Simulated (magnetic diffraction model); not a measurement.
**BaDyCuMo3 below its ordering temperature**

Space group Cmcm (no. 63), a = 3.9710 Å, b = 13.4830 Å, c = 10.2180 Å.

| site | atom | x | y | z |
| --- | --- | --- | --- | --- |
| 4b | Dy | 1/2 | 0 | 1/2 |
| 4c | Ba | 1/2 | 0.2479 | 1/4 |
| 4c | Mo | 1/2 | 0.0667 | 3/4 |
| 8f | Mo | 1/2 | 0.3610 | 0.5571 |
| 4c | Cu | 1/2 | 0.4652 | 3/4 |

This is a made-up structure (elements placed in a structure type, unrelaxed), so the numbers test the method and describe no known phase.

Only Dy is taken to order (form factors of Dy3+); orders and moment sizes are assumed, and not adapted to the symmetry. Radiation: neutrons of λ = 2.0775 Å (absorption by Dy left out), 5° to 50°; isotropic B of 0.29 Å² (Dy), 0.32 Å² (Ba), 0.38 Å² (Mo) and 0.51 Å² (Cu). Simulated constant-wavelength pattern: nuclear and magnetic terms add, the magnetic one as |2.695 fm × Σ f S⊥ exp(2πi Q·r) exp(−B s²)|², summed over all Q at one angle with the factor 1/(sin²θ cos θ). For collinear order S is the moment m, which repeats by lattice and centring translations R with the sign exp(−2πi k·R). Free-ion form factors, Sears's scattering lengths of 1992, no absorption; a label names one of the reflections at its angle. The strongest nuclear line in the range is 100, and lines under 0.2 are left out.

Above the ordering temperature:

```
2θ (°)    index      I
 17.73  (0 2 0)   79.9
 21.27  (0 2 1)    2.4
 23.46  (0 0 2)    6.0
 29.56  (0 2 2)   10.3
 31.65  (1 1 0)    5.8
 33.84  (1 1 1)    1.8
 35.90  (0 4 0)    8.7
 37.87  (0 4 1)    0.6
 39.77  (1 1 2)   21.3
 39.96  (0 2 3)   13.4
 40.86  (1 3 0)   43.6
 42.64  (1 3 1)   46.5
 43.33  (0 4 2)    0.2
 47.65  (1 3 2)  100.0
 47.99  (0 0 4)   40.3
 48.30  (1 1 3)   10.3
```

Below it (cell unchanged):

```
2θ (°)      I
 14.66   93.7
 17.73   79.9
 21.27    2.4
 23.46    6.0
 29.25    5.6
 29.56   10.3
 31.65    5.8
 32.60   27.4
 33.84    1.8
 35.90    8.7
 36.67   19.9
 37.34   31.2
 37.87    0.6
 39.77   21.3
 39.96   13.4
 40.86   43.6
 42.64   46.5
 43.33    0.2
 45.00    8.4
 46.96    0.8
 47.38   11.8
 47.65  100.0
 47.99   40.3
 48.30   10.3
 49.27    9.8
```

**Question.** Find the propagation vector, then choose among these models:
A. collinear moments along [001], 6.3 μB on Dy; signs + at (1/2, 0, 1/2), − at (1/2, 0, 0)
B. collinear moments along [010], 6.3 μB on Dy; signs + at (1/2, 0, 1/2), − at (1/2, 0, 0)
C. collinear moments along [010], 6.3 μB on Dy; signs + at (1/2, 0, 1/2), + at (1/2, 0, 0)
D. collinear moments along [001], 6.3 μB on Dy; signs + at (1/2, 0, 1/2), + at (1/2, 0, 0)

The new lines index as (0 1 1) at 14.66°, (0 3 1) at 29.25°, (1 0 1) at 32.60° and (0 1 3) at 36.67°, that is as H ± k with k = (1 0 0). The indices are whole but break the lattice centring, so the moments reverse under a centring translation, those with k·t a half-integer.

Magnetic intensity, observed (below minus above) and for each model:

| 2θ (°) | index | observed | A | B | C | D |
| --- | --- | --- | --- | --- | --- | --- |
| 8.84 | (0 1 0) | <0.2 | <0.2 | <0.2 | <0.2 | 205.8 |
| 14.66 | (0 1 1) | 93.7 | 53.8 | 93.7 | <0.2 | <0.2 |
| 25.12 | (0 1 2) | <0.2 | <0.2 | <0.2 | 42.1 | 6.0 |
| 29.25 | (0 3 1) | 5.6 | 29.1 | 5.6 | <0.2 | <0.2 |
| 32.60 | (1 0 1) | 27.4 | 23.9 | 27.4 | <0.2 | <0.2 |
| 35.35 | (1 2 0) | <0.2 | <0.2 | <0.2 | 17.0 | 22.9 |
| 37.34 | (1 2 1) | 31.2 | 36.5 | 31.2 | <0.2 | <0.2 |
| 42.86 | (1 2 2) | <0.2 | <0.2 | <0.2 | 24.4 | 20.5 |

Model B matches.

The absence at (0 1 0) is telling: the sublattices cancel there.

The structure used: k = (1 0 0), collinear moments along [010], 6.3 μB on Dy; signs + at (1/2, 0, 1/2), − at (1/2, 0, 0).

[Logs are printed without paths, hosts, clocks, repeated set-up lines and the standing remarks that a program may print on its own settings, such as how far it seeks lower states.]
